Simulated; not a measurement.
# K on Ru(0001): change of the work function, part 2 of 4

How does one ordered layer of K (hcp site) change the work function of Ru(0001), and what dipole does each adsorbate carry?

Plane-wave DFT, PBE, built-in PAW.

So far, work function, upper face (eV): step 2 (the clean slab) 5.03.

### Step 3. The covered slab

System of this step: K/Ru(0001). The cell holds 17 atoms: 16 Ru and 1 K. Cell: a = 5.400 Å, b = 5.400 Å, c = 27.694 Å, α = 90.0°, β = 90.0°, γ = 60.0°. Vacuum lies along c.

The clean slab as it ended is repeated in the plane and the adsorbate is set on one face; the cell's size fixes the coverage, and the k-mesh shrinks with it to keep the sampling density about even. Adsorbate and upper layers relax, since the dipole depends on the height.

input.yaml reads:

```yaml
crystal:
  lattice:
    - [5.4, 0.0, 0.0]
    - [2.7, 4.6765371804, 0.0]
    - [0.0, 0.0, 27.6936067313]
  atoms:
    - { symbol: Ru, position: [0.3333333333, 0.3333333333, 0.324984755] }
    - { symbol: Ru, position: [0.0, 0.0, 0.4022011329] }
    - { symbol: Ru, position: [0.3333333333, 0.3333333333, 0.4801696004] }
    - { symbol: Ru, position: [0.0, 0.0, 0.5552616944] }
    - { symbol: Ru, position: [0.3333333333, 0.8333333333, 0.324984755] }
    - { symbol: Ru, position: [0.0, 0.5, 0.4022011329] }
    - { symbol: Ru, position: [0.3333333333, 0.8333333333, 0.4801696004] }
    - { symbol: Ru, position: [0.0, 0.5, 0.5552616944] }
    - { symbol: Ru, position: [0.8333333333, 0.3333333333, 0.324984755] }
    - { symbol: Ru, position: [0.5, 0.0, 0.4022011329] }
    - { symbol: Ru, position: [0.8333333333, 0.3333333333, 0.4801696004] }
    - { symbol: Ru, position: [0.5, 0.0, 0.5552616944] }
    - { symbol: Ru, position: [0.8333333333, 0.8333333333, 0.324984755] }
    - { symbol: Ru, position: [0.5, 0.5, 0.4022011329] }
    - { symbol: Ru, position: [0.8333333333, 0.8333333333, 0.4801696004] }
    - { symbol: Ru, position: [0.5, 0.5, 0.5552616944] }
    - { symbol: K, position: [0.3333333333, 0.3333333333, 0.675015245] }
kpoints:
  mp_grid: { grid: [7, 7, 1] }
hamiltonian:
  xc: pbe
scf:
  occupations: { method: fermi_dirac, width: 0.1 }
  convergence: { dr2_threshold: 1.0e-08 }
efield:
  axis: 3
  dipole_correction: true
  ramp_position: 0.97
  ramp_width: 0.06
relax:
  f_tol: 0.02
  max_steps: 60
  constraints: [{ sites: [0, 1, 4, 5, 8, 9, 12, 13] }]
output:
  bader: true
  dos: { projected: true, e_range: [-8, 4] }
  write_potential: true
  write_density: true
  volumetric_format: npy
  elf: true
```

The run is started by

```
dft run input.yaml --threads 4 --pin off --max-ram 6144MiB --backend cpu --events-out ev --progress --plain --runs-dir out
```

Numbers of over 12 decimals in the logs are rounded to 6 here.

Output:

```text
[...]
Crystal: 17 atoms, lattice volume = 699.355 Å³
Basis set: ecut = 420 eV, 13575 PW (Γ), exchange–correlation on 80×80×384 points (8 copies of the dense FFT grid, shifted against one another)
Bands: 159, of which v1, the nominal top of the filled ones, is band 133 counted from 1 (132 counted from 0)
Symmetry: 6 space group operations
[...]
k-points: 8 of 49 (time reversal used)
[...]
SCF iter   1: F=—  HF=-95589.791607 eV  |F-HF|=—  |Δ(HF+E_count)|=         —  Δρ=1.12e-2  dr2=1.17e1  ethr=1.77e-3  p=0.436 e·Å  D=1.13e-1 V/Å  ΔV_dip=-3.12 eV  dr2_dipole=4.88e0  V_vac-E_F(+/−)=1.71/4.83 eV  ⟨swp⟩=8.0  Hψ=5334  notcnv=0
[...]
SCF iter  12: F=-95589.657251 eV  HF=-95589.657251 eV  |F-HF|=4.51e-10  |Δ(HF+E_count)|=   1.93e-8  Δρ=3.68e-7  dr2=3.95e-9  ethr=3.77e-12  p=0.424 e·Å  D=1.10e-1 V/Å  ΔV_dip=-3.04 eV  dr2_dipole=1.05e-9  V_vac-E_F(+/−)=2.03/5.07 eV  ⟨swp⟩=11.0  Hψ=8851  notcnv=0
SCF 1 converged in 12 iterations: F = -95589.657251 eV  dr2 = 3.95e-9
[...]
relax step   1: F+E_penalty+E_count = -95589.65725107 eV  Δ(F+E_penalty+E_count) = +0.000e0 eV  max|allowed force component| = 4.886e-1 eV/Å  Δτ_max = 0.0000 Å  (12 SCF iters, accepted)
[...]
SCF iter  10: F=-95589.699125 eV  HF=-95589.699125 eV  |F-HF|=3.00e-9  |Δ(HF+E_count)|=   2.91e-8  Δρ=5.16e-7  dr2=5.48e-9  ethr=3.77e-12  p=0.434 e·Å  D=1.12e-1 V/Å  ΔV_dip=-3.11 eV  dr2_dipole=7.22e-10  V_vac-E_F(+/−)=1.96/5.07 eV  ⟨swp⟩=11.2  Hψ=9265  notcnv=0
SCF 2 converged in 10 iterations: F = -95589.699125 eV  dr2 = 5.48e-9
relax step   2: F+E_penalty+E_count = -95589.69912515 eV  Δ(F+E_penalty+E_count) = -4.187e-2 eV  max|allowed force component| = 4.275e-1 eV/Å  Δτ_max = 0.0780 Å  (10 SCF iters, accepted)
SCF iter   1: F=—  HF=-95589.766883 eV  |F-HF|=—  |Δ(HF+E_count)|=         —  Δρ=2.19e-3  dr2=2.70e-1  ethr=1.56e-3  p=0.434 e·Å  D=1.12e-1 V/Å  ΔV_dip=-3.11 eV  dr2_dipole=1.30e-2  V_vac-E_F(+/−)=1.97/5.08 eV  ⟨swp⟩=4.8  Hψ=2479  notcnv=0
[...]
SCF iter  11: F=-95589.760402 eV  HF=-95589.760402 eV  |F-HF|=8.29e-10  |Δ(HF+E_count)|=   1.18e-8  Δρ=5.39e-7  dr2=4.69e-9  ethr=3.77e-12  p=0.460 e·Å  D=1.19e-1 V/Å  ΔV_dip=-3.29 eV  dr2_dipole=4.57e-11  V_vac-E_F(+/−)=1.77/5.07 eV  ⟨swp⟩=10.6  Hψ=8989  notcnv=0
SCF 3 converged in 11 iterations: F = -95589.760402 eV  dr2 = 4.69e-9
[...]
relax step   3: F+E_penalty+E_count = -95589.76040225 eV  Δ(F+E_penalty+E_count) = -6.128e-2 eV  max|allowed force component| = 1.780e-1 eV/Å  Δτ_max = 0.1917 Å  (11 SCF iters, accepted)
[...]
relax step   4: F+E_penalty+E_count = -95589.76709430 eV  Δ(F+E_penalty+E_count) = -6.692e-3 eV  max|allowed force component| = 1.159e-1 eV/Å  Δτ_max = 0.1694 Å  (10 SCF iters, accepted)
SCF iter   1: F=—  HF=-95589.770734 eV  |F-HF|=—  |Δ(HF+E_count)|=         —  Δρ=8.37e-4  dr2=1.12e-2  ethr=5.34e-5  p=0.482 e·Å  D=1.25e-1 V/Å  ΔV_dip=-3.45 eV  dr2_dipole=2.55e-4  V_vac-E_F(+/−)=1.61/5.06 eV  ⟨swp⟩=4.1  Hψ=2696  notcnv=0
[...]
SCF iter  10: F=-95589.770862 eV  HF=-95589.770862 eV  |F-HF|=4.25e-9  |Δ(HF+E_count)|=   1.15e-8  Δρ=5.45e-7  dr2=5.98e-9  ethr=3.77e-12  p=0.474 e·Å  D=1.23e-1 V/Å  ΔV_dip=-3.39 eV  dr2_dipole=1.50e-9  V_vac-E_F(+/−)=1.67/5.07 eV  ⟨swp⟩=10.8  Hψ=8923  notcnv=0
SCF 5 converged in 10 iterations: F = -95589.770862 eV  dr2 = 5.98e-9
relax step   5: F+E_penalty+E_count = -95589.77086158 eV  Δ(F+E_penalty+E_count) = -3.767e-3 eV  max|allowed force component| = 1.592e-2 eV/Å  Δτ_max = 0.0689 Å  (10 SCF iters, accepted)
NSCF: frozen V_eff on 8 k-points
[...]
WARN: The output density's exchange-correlation potential varies sharply where the density is thin. Do not read a vacuum level from v_tot or v_xc, or from such a field of the output density. On a cell that repeats whose density bears no net charge and no dipole along the vacuum's axis use v_es (v_loc + v_h of the components); under efield.dipole_correction with no amplitude use v_es + v_field, which holds any externa [...]
SCF converged after 10 iterations
Free energy (F): -95589.770862 eV
[...]
Internal energy: -95589.110956 eV  (E = F + TS)
E sigma→0 (E₀):  -95589.440909 eV
Entropy (-TS):   -0.659905 eV (-38.818 meV/atom)
Fermi energy:    5.509842 eV
Dipole field:    D = 0.122501 V/Å  (p = 0.473450 e·Å, saw-weighted, corrected)
Work function:   Φ+ = 1.6724 eV   Φ− = 5.0650 eV
[...]
--- Forces (eV/Å), atoms counted from 1 ---
  atom   1  Ru     0.00000000     0.00000000     0.51469981
  atom   2  Ru    -0.00000000    -0.00000000    -0.44295030
  atom   3  Ru     0.00000000     0.00000000    -0.00783614
  atom   4  Ru     0.00000000     0.00000000    -0.01248830
  atom   5  Ru    -0.00535744     0.00309312     0.47437632
  atom   6  Ru     0.00774255    -0.00447016    -0.46353543
  atom   7  Ru     0.00259640    -0.00149903    -0.00973256
  atom   8  Ru    -0.00209253     0.00120812    -0.01591880
  atom   9  Ru     0.00000000    -0.00618624     0.47437632
  atom  10  Ru    -0.00000000     0.00894032    -0.46353543
  atom  11  Ru     0.00000000     0.00299806    -0.00973256
  atom  12  Ru     0.00000000    -0.00241624    -0.01591880
  atom  13  Ru     0.00535744     0.00309312     0.47437632
  atom  14  Ru    -0.00774255    -0.00447016    -0.46353543
  atom  15  Ru    -0.00259640    -0.00149903    -0.00973256
  atom  16  Ru     0.00209253     0.00120812    -0.01591880
  atom  17  K     -0.00000000     0.00000000    -0.00701711
  max |Σ_I F_I| component: 2.35e-5 eV/Å
--- Band table (eV; the first three rows and the last of 8) ---
  k-point 0: bands = [... 129 lower, 5.6755, 5.7377, 6.4413, 6.4706, 6.4706, 6.5038, 6.5038, 6.5415, ... 22 higher]
  k-point 1: bands = [... 129 lower, 5.6353, 5.6704, 5.9315, 6.2425, 6.2434, 6.3316, 6.4208, 6.4576, ... 22 higher]
  k-point 2: bands = [... 129 lower, 5.3761, 5.4072, 5.5416, 5.5523, 5.8428, 5.9765, 5.9826, 6.0241, ... 22 higher]
  k-point 7: bands = [... 129 lower, 4.9797, 5.1055, 5.1301, 5.1796, 5.3332, 5.3462, 5.7373, 5.9536, ... 22 higher]
--- Relaxed structure (5 steps of the walk, 5 accepted, 0 SCFs on fresh bases) ---
  F+E_penalty+E_count = -95589.77086158 eV   max|allowed force component| = 1.592e-2 eV/Å
  atoms:
    - { symbol: Ru, position: [0.333333, 0.333333, 0.324985] }
    - { symbol: Ru, position: [1.6326809185093863e-17, 1.632680918509386e-17, 0.402201] }
    - { symbol: Ru, position: [0.333333, 0.333333, 0.480387] }
    - { symbol: Ru, position: [1.6618192822859714e-17, 1.6563312124725724e-17, 0.556341] }
    - { symbol: Ru, position: [0.333333, 0.833333, 0.324985] }
    - { symbol: Ru, position: [5.551115123125783e-17, 0.5, 0.402201] }
    - { symbol: Ru, position: [0.332572, 0.833714, 0.480124] }
    - { symbol: Ru, position: [-0.00382135, 0.501911, 0.555487] }
    - { symbol: Ru, position: [0.833333, 0.333333, 0.324985] }
    - { symbol: Ru, position: [0.500000, 1.632680918509386e-17, 0.402201] }
    - { symbol: Ru, position: [0.833714, 0.332572, 0.480124] }
    - { symbol: Ru, position: [0.501911, -0.00382135, 0.555487] }
    - { symbol: Ru, position: [0.833333, 0.833333, 0.324985] }
    - { symbol: Ru, position: [0.500000, 0.5, 0.402201] }
    - { symbol: Ru, position: [0.833714, 0.833714, 0.480124] }
    - { symbol: Ru, position: [0.501911, 0.501911, 0.555487] }
    - { symbol: K, position: [0.333333, 0.333333, 0.661649] }
--- Bader charges: 17 sites ---
  site symbol  charge [e]  shift [e]
     0     Ru     -0.0522     0.0000
     1     Ru      0.0489     0.0000
     2     Ru      0.0457     0.0000
     3     Ru     -0.2002     0.0000
     4     Ru     -0.0525     0.0000
     5     Ru      0.0491     0.0000
     6     Ru      0.0504     0.0000
     7     Ru     -0.2036     0.0000
     8     Ru     -0.0524     0.0000
     9     Ru      0.0491     0.0000
    10     Ru      0.0504     0.0000
    11     Ru     -0.2036     0.0000
    12     Ru     -0.0525     0.0000
    13     Ru      0.0491     0.0000
    14     Ru      0.0503     0.0000
    15     Ru     -0.2036     0.0000
    16      K      0.6274     0.0000
  estimated error of the sums over rays = 6.3e-4 e
```

Elapsed: 2.7 min, on 4 threads of Arm Neoverse V2, shared host; peak memory 2.8 GiB; 10 min of CPU time.

Step by step:

```tsv
step	energy less that of the first step (eV)	largest force component (eV/Å)
1	0.0000	0.4886
2	-0.0419	0.4275
3	-0.1032	0.1780
4	-0.1098	0.1159
5	-0.1136	0.0159
```

The run keeps the 6 symmetry operations that it works with, so distortions that break them were not tested.

The atoms that moved most (Å):

```tsv
atom	dx	dy	dz	length
K17	0.000	0.000	-0.370	0.370
Ru4	0.000	0.000	0.030	0.030
Ru16	0.015	0.009	0.006	0.019
Ru8	-0.015	0.009	0.006	0.019
Ru12	0.000	-0.018	0.006	0.019
Ru3	0.000	0.000	0.006	0.006
```

This step gave:

```yaml
energy_at_zero_smearing: -95589.4409 eV
work_function_upper_face: 1.672 eV
work_function_lower_face: 5.065 eV
dipole_along_the_normal: 0.4735 e·Å
step_between_the_vacuum_levels: -3.393 eV
```

Running mean over 2.138 Å of the planar mean; the ramp of the sawtooth is left out. Table of electron's electrostatic potential energy less the Fermi level by z:

```tsv
z (Å)	electron's electrostatic potential energy less the Fermi level (eV)
3.5	5.07
4.0	5.06
4.5	5.06
5.0	5.06
5.5	5.04
6.0	4.98
6.5	4.75
7.0	3.93
7.5	0.770
8.0	-6.28
8.5	-12.4
9.0	-14.3
9.5	-14.5
10.0	-14.7
10.5	-14.7
11.0	-14.8
11.5	-14.8
12.0	-14.6
12.5	-14.6
13.0	-14.8
13.5	-15.0
14.0	-15.3
14.5	-15.3
15.0	-14.8
15.5	-14.2
16.0	-11.6
16.5	-5.29
17.0	-0.135
17.5	0.475
18.0	-0.383
18.5	-0.939
19.0	-0.816
19.5	0.0143
20.0	0.859
20.5	1.25
21.0	1.43
21.5	1.54
22.0	1.60
22.5	1.63
23.0	1.65
23.5	1.66
24.0	1.67
24.5	1.67
```

The density of states has structure finer than the step of the table below, so its rows give means over 0.5 eV, whole bins alone (the curve runs from -8 to 1.98 eV). Peaks (eV: height): -4.12: 50.2, -3.46: 38.9, -2.62: 41.7, -2.20: 54.1, -2.02: 39.4, 0.96: 46.1, 1.32: 43.3.

Density of states against energy, zero at the Fermi level; means over each step:

```tsv
energy (eV)	density of states (states/eV a cell)
-7.5	0.359
-7.0	0.900
-6.5	1.15
-6.0	8.51
-5.5	20.5
-5.0	18.1
-4.5	21.6
-4.0	20.7
-3.5	15.3
-3.0	18.8
-2.5	24.1
-2.0	33.0
-1.5	27.1
-1.0	17.2
-0.5	17.1
0.0	19.7
0.5	19.4
1.0	27.4
1.5	25.9
```

Projected DOS per atom over height of the atomic layer and energy from the Fermi level. Layers: Ru4 Ru4 Ru4 Ru4 K from below.

Ten even steps from '0' (0.00 states/eV) to '9' (2.34 states/eV), each cell a mean:
```
33330
68852
65562
54452
63351
63350
53241
76570
96690
75580
67670
44430
44440
56650
65550
36640
27830
03410
00000
00000
00000
00000
```
Columns: height of the atomic layer (Å) from 9 to 18.3 (not evenly spaced); rows upwards: energy from the Fermi level (eV) from -7.96 to 1.95.

ELF in the ca plane at fractional y = 0.333, with atoms of Ru and K within 0.2 Å of it. It is the smooth field of the valence electrons, not physical close to the nuclei.

Values, 8 rows by 16 columns, each cell a mean:
```
0.57 0.31 0.25 0.30 0.57 0.38 0.27 0.30 0.28 0.11 0.06 0.11 0.13 0.07 0.02 0.01
0.54 0.32 0.27 0.32 0.54 0.42 0.30 0.33 0.30 0.16 0.09 0.13 0.13 0.07 0.02 0.01
0.37 0.26 0.32 0.26 0.38 0.29 0.30 0.25 0.21 0.04 0.02 0.06 0.13 0.08 0.03 0.01
0.29 0.25 0.38 0.25 0.29 0.27 0.35 0.26 0.12 0.42 0.27 0.03 0.12 0.10 0.03 0.01
0.56 0.30 0.26 0.30 0.57 0.38 0.27 0.31 0.27 0.83 0.70 0.06 0.11 0.12 0.04 0.01
0.53 0.32 0.27 0.31 0.54 0.42 0.30 0.34 0.33 0.78 0.75 0.08 0.11 0.12 0.04 0.01
0.38 0.26 0.32 0.26 0.38 0.29 0.29 0.26 0.15 0.67 0.47 0.04 0.12 0.11 0.03 0.01
0.28 0.25 0.39 0.25 0.28 0.27 0.36 0.26 0.16 0.08 0.05 0.04 0.13 0.09 0.03 0.01
```
Columns run along c (16.0 Å, from fractional 0.32 to 0.90 of the cell), rows up along a (5.4 Å). Atoms in or near the plane, at fractional coordinates: Ru at (0.32, 0.33), Ru at (0.48, 0.33), Ru at (0.32, 0.83), Ru at (0.48, 0.83), K at (0.66, 0.33).

Electrostatic potential energy in the ca plane at fractional y = 0.333, with atoms of Ru and K within 0.2 Å of it. With pseudopotentials it is smooth inside the atoms' cores, unlike the true potential.

Values in eV, 8 rows by 16 columns, each cell a mean:
```
-59  -1   2  -2 -60 -16   3   6   9   8   8   8   8   8   8   8
-74  -4   4  -5 -75 -25   5   8   9   9   8   8   8   8   8   8
-17   2 -10   2 -17  -1  -7   2   9   7   7   7   8   8   8   8
 -2   2 -18   2  -2   3 -13  -1   7   1   4   7   8   8   8   8
-59  -1   1  -2 -59 -16   3   6   3 -30 -10   6   8   8   8   8
-74  -4   4  -4 -75 -25   5   7   1 -39 -15   6   8   8   8   8
-17   2 -10   2 -17  -1  -7   2   6  -8   0   7   8   8   8   8
 -1   2 -18   2  -1   3 -14  -1   8   6   6   7   8   8   8   8
```
Columns run along c (16.0 Å, from fractional 0.32 to 0.90 of the cell; values clipped at the 3rd and 97th percentile), rows up along a (5.4 Å). Atoms in or near the plane, at fractional coordinates: Ru at (0.32, 0.33), Ru at (0.48, 0.33), Ru at (0.32, 0.83), Ru at (0.48, 0.83), K at (0.66, 0.33).

Valence density in the ca plane at fractional y = 0.333, with atoms of Ru and K within 0.2 Å of it. It is the smooth field of the valence electrons, not physical close to the nuclei.

Values in units of 1e0 e/Å³, 8 rows by 16 columns, each cell a mean:
```
5.3 0.6 0.4 0.6 5.4 1.5 0.4 0.2 0.0 0.0 0.0 0.0 0.0 0.0 0.0 0.0
7.4 0.7 0.3 0.8 7.5 2.2 0.3 0.2 0.0 0.0 0.0 0.0 0.0 0.0 0.0 0.0
1.5 0.4 0.9 0.4 1.5 0.6 0.9 0.4 0.1 0.0 0.0 0.0 0.0 0.0 0.0 0.0
0.6 0.4 1.3 0.4 0.6 0.4 1.1 0.5 0.1 0.3 0.1 0.0 0.0 0.0 0.0 0.0
5.3 0.6 0.4 0.6 5.3 1.6 0.4 0.2 0.2 2.6 0.9 0.0 0.0 0.0 0.0 0.0
7.4 0.7 0.3 0.7 7.5 2.3 0.3 0.2 0.3 3.4 1.3 0.0 0.0 0.0 0.0 0.0
1.5 0.4 0.9 0.4 1.5 0.6 0.8 0.4 0.1 0.8 0.3 0.0 0.0 0.0 0.0 0.0
0.5 0.4 1.3 0.4 0.6 0.4 1.2 0.5 0.1 0.0 0.0 0.0 0.0 0.0 0.0 0.0
```
Columns run along c (16.0 Å, from fractional 0.32 to 0.90 of the cell), rows up along a (5.4 Å). Atoms in or near the plane, at fractional coordinates: Ru at (0.32, 0.33), Ru at (0.48, 0.33), Ru at (0.32, 0.83), Ru at (0.48, 0.83), K at (0.66, 0.33).

The relaxation took 5 steps and lowered the energy by 0.11 eV; the largest force on the free atoms ends at 0.016 eV/Å.

By hand: a sheet of dipoles makes a step −p/(ε₀A) in the electron's potential. With e/ε₀ = 180.95 V·Å, p = 0.4735 e·Å and A = 25.25 Å², that is −180.95 × (0.4735) / 25.25 = -3.392 eV, and the two vacuum levels of the run differ by -3.393 eV.

The covered face has 1.67 eV, -3.36 eV against the clean one; the bare back face has moved by +0.00 eV, a measure of how thin the slab is.

### Step 4. Work function against coverage

This step: plane-wave DFT, PBE, built-in PAW; work function against coverage.

The runs are now put side by side.

Numbers from this step:

```yaml
work_function_of_the_clean_face: 5.030 eV
largest_change_of_the_work_function: -3.357 eV
```

Work function of the covered face against coverage:

```tsv
coverage (adsorbates/nm²)	work function of the covered face (eV)
0.00	5.03
3.96	1.67
```

The dipole per adsorbate comes from the change of the cell's dipole. Coverage, by row:

```tsv
coverage (1/nm²)	coverage (ML)	work function (eV)	change (eV)	dipole per adsorbate, positive end outwards (debye)	mean height of the added atoms over the highest substrate atom (Å)
3.96	0.25	1.672	-3.357	2.253	2.916
```

### Step 5. The slab at 0.25 ML, atoms frozen

This step: plane-wave DFT, PBE, built-in PAW.

To see where the charge goes, the covered slab, the bare substrate and the adsorbate layer are each run at the same frozen positions and on the same grid.

input.yaml reads:

```yaml
crystal:
  lattice:
    - [5.4, 0.0, 0.0]
    - [2.7, 4.6765371804, 0.0]
    - [0.0, 0.0, 27.6936067313]
  atoms:
    - { symbol: Ru, position: [0.3333333333, 0.3333333333, 0.324984755] }
    - { symbol: Ru, position: [0.0, 0.0, 0.4022011329] }
    - { symbol: Ru, position: [0.3333333333, 0.3333333333, 0.4803867823] }
    - { symbol: Ru, position: [0.0, 0.0, 0.5563408708] }
    - { symbol: Ru, position: [0.3333333333, 0.8333333333, 0.324984755] }
    - { symbol: Ru, position: [0.0, 0.5, 0.4022011329] }
    - { symbol: Ru, position: [0.3325717648, 0.8337141176, 0.4801241277] }
    - { symbol: Ru, position: [-0.0038213457, 0.5019106729, 0.5554874896] }
    - { symbol: Ru, position: [0.8333333333, 0.3333333333, 0.324984755] }
    - { symbol: Ru, position: [0.5, 0.0, 0.4022011329] }
    - { symbol: Ru, position: [0.8337141176, 0.3325717648, 0.4801241277] }
    - { symbol: Ru, position: [0.5019106729, -0.0038213457, 0.5554874896] }
    - { symbol: Ru, position: [0.8333333333, 0.8333333333, 0.324984755] }
    - { symbol: Ru, position: [0.5, 0.5, 0.4022011329] }
    - { symbol: Ru, position: [0.8337141176, 0.8337141176, 0.4801241277] }
    - { symbol: Ru, position: [0.5019106729, 0.5019106729, 0.5554874896] }
    - { symbol: K, position: [0.3333333333, 0.3333333333, 0.6616487213] }
kpoints:
  mp_grid: { grid: [7, 7, 1] }
hamiltonian:
  xc: pbe
scf:
  occupations: { method: fermi_dirac, width: 0.1 }
  convergence: { dr2_threshold: 1.0e-08 }
efield:
  axis: 3
  dipole_correction: true
  ramp_position: 0.97
  ramp_width: 0.06
output:
  write_potential: true
  write_density: true
  volumetric_format: npy
```

Output:

```text
[...]
Crystal: 17 atoms, lattice volume = 699.355 Å³
Basis set: ecut = 420 eV, 13575 PW (Γ)
Bands: 159, of which v1, the nominal top of the filled ones, is band 133 counted from 1 (132 counted from 0)
Symmetry: 6 space group operations
[...]
k-points: 8 of 49 (time reversal used)
[...]
SCF iter   1: F=—  HF=-95589.840135 eV  |F-HF|=—  |Δ(HF+E_count)|=         —  Δρ=1.00e-2  dr2=5.87e0  ethr=1.77e-3  p=0.446 e·Å  D=1.15e-1 V/Å  ΔV_dip=-3.20 eV  dr2_dipole=1.52e0  V_vac-E_F(+/−)=1.60/4.80 eV  ⟨swp⟩=7.9  Hψ=5320  notcnv=0
[...]
SCF iter  12: F=-95589.771169 eV  HF=-95589.771169 eV  |F-HF|=2.58e-9  |Δ(HF+E_count)|=   1.32e-8  Δρ=3.06e-7  dr2=2.51e-9  ethr=3.77e-12  p=0.473 e·Å  D=1.22e-1 V/Å  ΔV_dip=-3.39 eV  dr2_dipole=1.65e-12  V_vac-E_F(+/−)=1.68/5.07 eV  ⟨swp⟩=5.5  Hψ=3264  notcnv=0
SCF 1 converged in 12 iterations: F = -95589.771169 eV  dr2 = 2.51e-9
[...]
SCF converged after 12 iterations
Free energy (F): -95589.771169 eV
[...]
Internal energy: -95589.111224 eV  (E = F + TS)
E sigma→0 (E₀):  -95589.441196 eV
Entropy (-TS):   -0.659945 eV (-38.820 meV/atom)
Fermi energy:    5.508590 eV
Dipole field:    D = 0.122282 V/Å  (p = 0.472604 e·Å, saw-weighted, corrected)
Work function:   Φ+ = 1.6786 eV   Φ− = 5.0651 eV
[...]
--- Band table (eV; the first three rows and the last of 8) ---
  k-point 0: bands = [... 129 lower, 5.6743, 5.7347, 6.4355, 6.4693, 6.4693, 6.5026, 6.5026, 6.5402, ... 22 higher]
  k-point 1: bands = [... 129 lower, 5.6340, 5.6688, 5.9291, 6.2413, 6.2422, 6.3303, 6.4195, 6.4563, ... 22 higher]
  k-point 2: bands = [... 129 lower, 5.3749, 5.4060, 5.5404, 5.5511, 5.8418, 5.9752, 5.9814, 6.0228, ... 22 higher]
  k-point 7: bands = [... 129 lower, 4.9784, 5.1043, 5.1288, 5.1784, 5.3320, 5.3449, 5.7361, 5.9523, ... 22 higher]
```

Elapsed: 36 s, on 4 threads; peak memory 2.6 GiB; 2.3 min of CPU time.

Reading the cycles: dr2 is the Hartree energy of the density residual (eV), the measure of convergence; HF is the Harris–Foulkes estimate of the energy, which meets the free energy F at convergence.

This step gave:

| Item | Value |
| --- | --- |
| energy at zero smearing | -95589.4412 eV |
| work function, upper face | 1.679 eV |
| dipole along the normal | 0.4726 e·Å |
| step between the vacuum levels | -3.387 eV |

The work function of the upper face is 1.68 eV.

(Continued in part 3 of 4.)

[Logs are printed without paths, hosts, clocks, repeated set-up lines and the standing remarks that a program may print on its own settings, such as how far it seeks lower states.]

[Hosts, paths, dates, database ids (printed as entryN), source tags and the programs' standing remarks are cut or masked in the printed files.]

[Maps of the electrostatic potential energy from the program leave out the sawtooth potential of an applied field or a dipole correction, so their vacuum need not be flat; planar profiles and work functions include it.]

[The density of states shown here was stored with 400 of the rows of the run's finer table, so its peaks can read low, often by over a quarter, or be missed, and its means over a window can be off by a tenth or more.]
